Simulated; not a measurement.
# Calculated records

Some values are withheld and marked by numbers in brackets.

**Na2HgTeO (built on the sites of a database entry of Na2HgO2): phonons and vibrational spectra**

The structure is tetragonal, space group I4mm (No. 107). The conventional cell has a = 4.179 Å, b = 4.179 Å, c = 15.319 Å, α = 90.00°, β = 90.00°, γ = 90.00°. Nearest to Na lie 1 O at 2.27 Å and 4 Te at 3.08 Å. Nearest to Na lie 4 O at 2.96 Å and 1 Te at 3.05 Å. Hg has 1 O at 1.98 Å and 1 Te at 2.56 Å nearest. Nearest to O lie 1 Hg at 1.98 Å and 1 Na at 2.27 Å. Te has 1 Hg at 2.56 Å and 5 Na at 3.05 to 3.08 Å nearest. Farther neighbours and most contacts between anions are not listed.

```
method                                                  : DFT PBEsol, scalar-relativistic, plane waves, PAW
program                                                 : unnamed code
settings of one run                                     : cutoff 420 eV, 12×12×12 k-mesh, Methfessel-Paxton occupations, smearing width 0.2 eV
cost                                                    : 4 runs, 6.2 min in all on 8 threads of Intel Xeon Platinum 8488C (Sapphire Rapids), shared host (the runs of this entry)
notes                                                   : The structure was built from a prototype and need not be the compound’s stable phase. With no gap, or one that is small against the smearing, the frequencies hang on the k mesh and the smearing, most of all near Kohn anomalies. Spin-orbit coupling is left out, which can matter for the heavy elements here. The starting cell was built on a prototype and not taken from a measurement, so the phase need not exist. These are harmonic frequencies at zero temperature: anharmonic shifts, linewidths and thermal expansion are left out.
space group after relaxation (within 0.01 Å)            : I4mm
volume per atom                                         : 26.8 Å³
electronic character                                    : no gap on this mesh
highest optical mode at the zone centre (no LO-TO term) : 598 cm⁻¹
lowest optical zone-centre mode                         : [1]
imaginary modes at Γ (the only wavevector solved)       : yes
```

Q: Give the missing entries.

[1] lowest optical zone-centre mode (Na2HgTeO (built on the sites of a database entry of Na2HgO2)): -130 cm⁻¹. A zone-centre mode is imaginary (130.1i cm⁻¹), so this structure is not a minimum of the energy.

[Logs are printed without paths, hosts, clocks, repeated set-up lines and the standing remarks that a program may print on its own settings, such as how far it seeks lower states.]

[Hosts, paths, dates, database ids (printed as entryN), source tags and the programs' standing remarks are cut or masked in the printed files.]
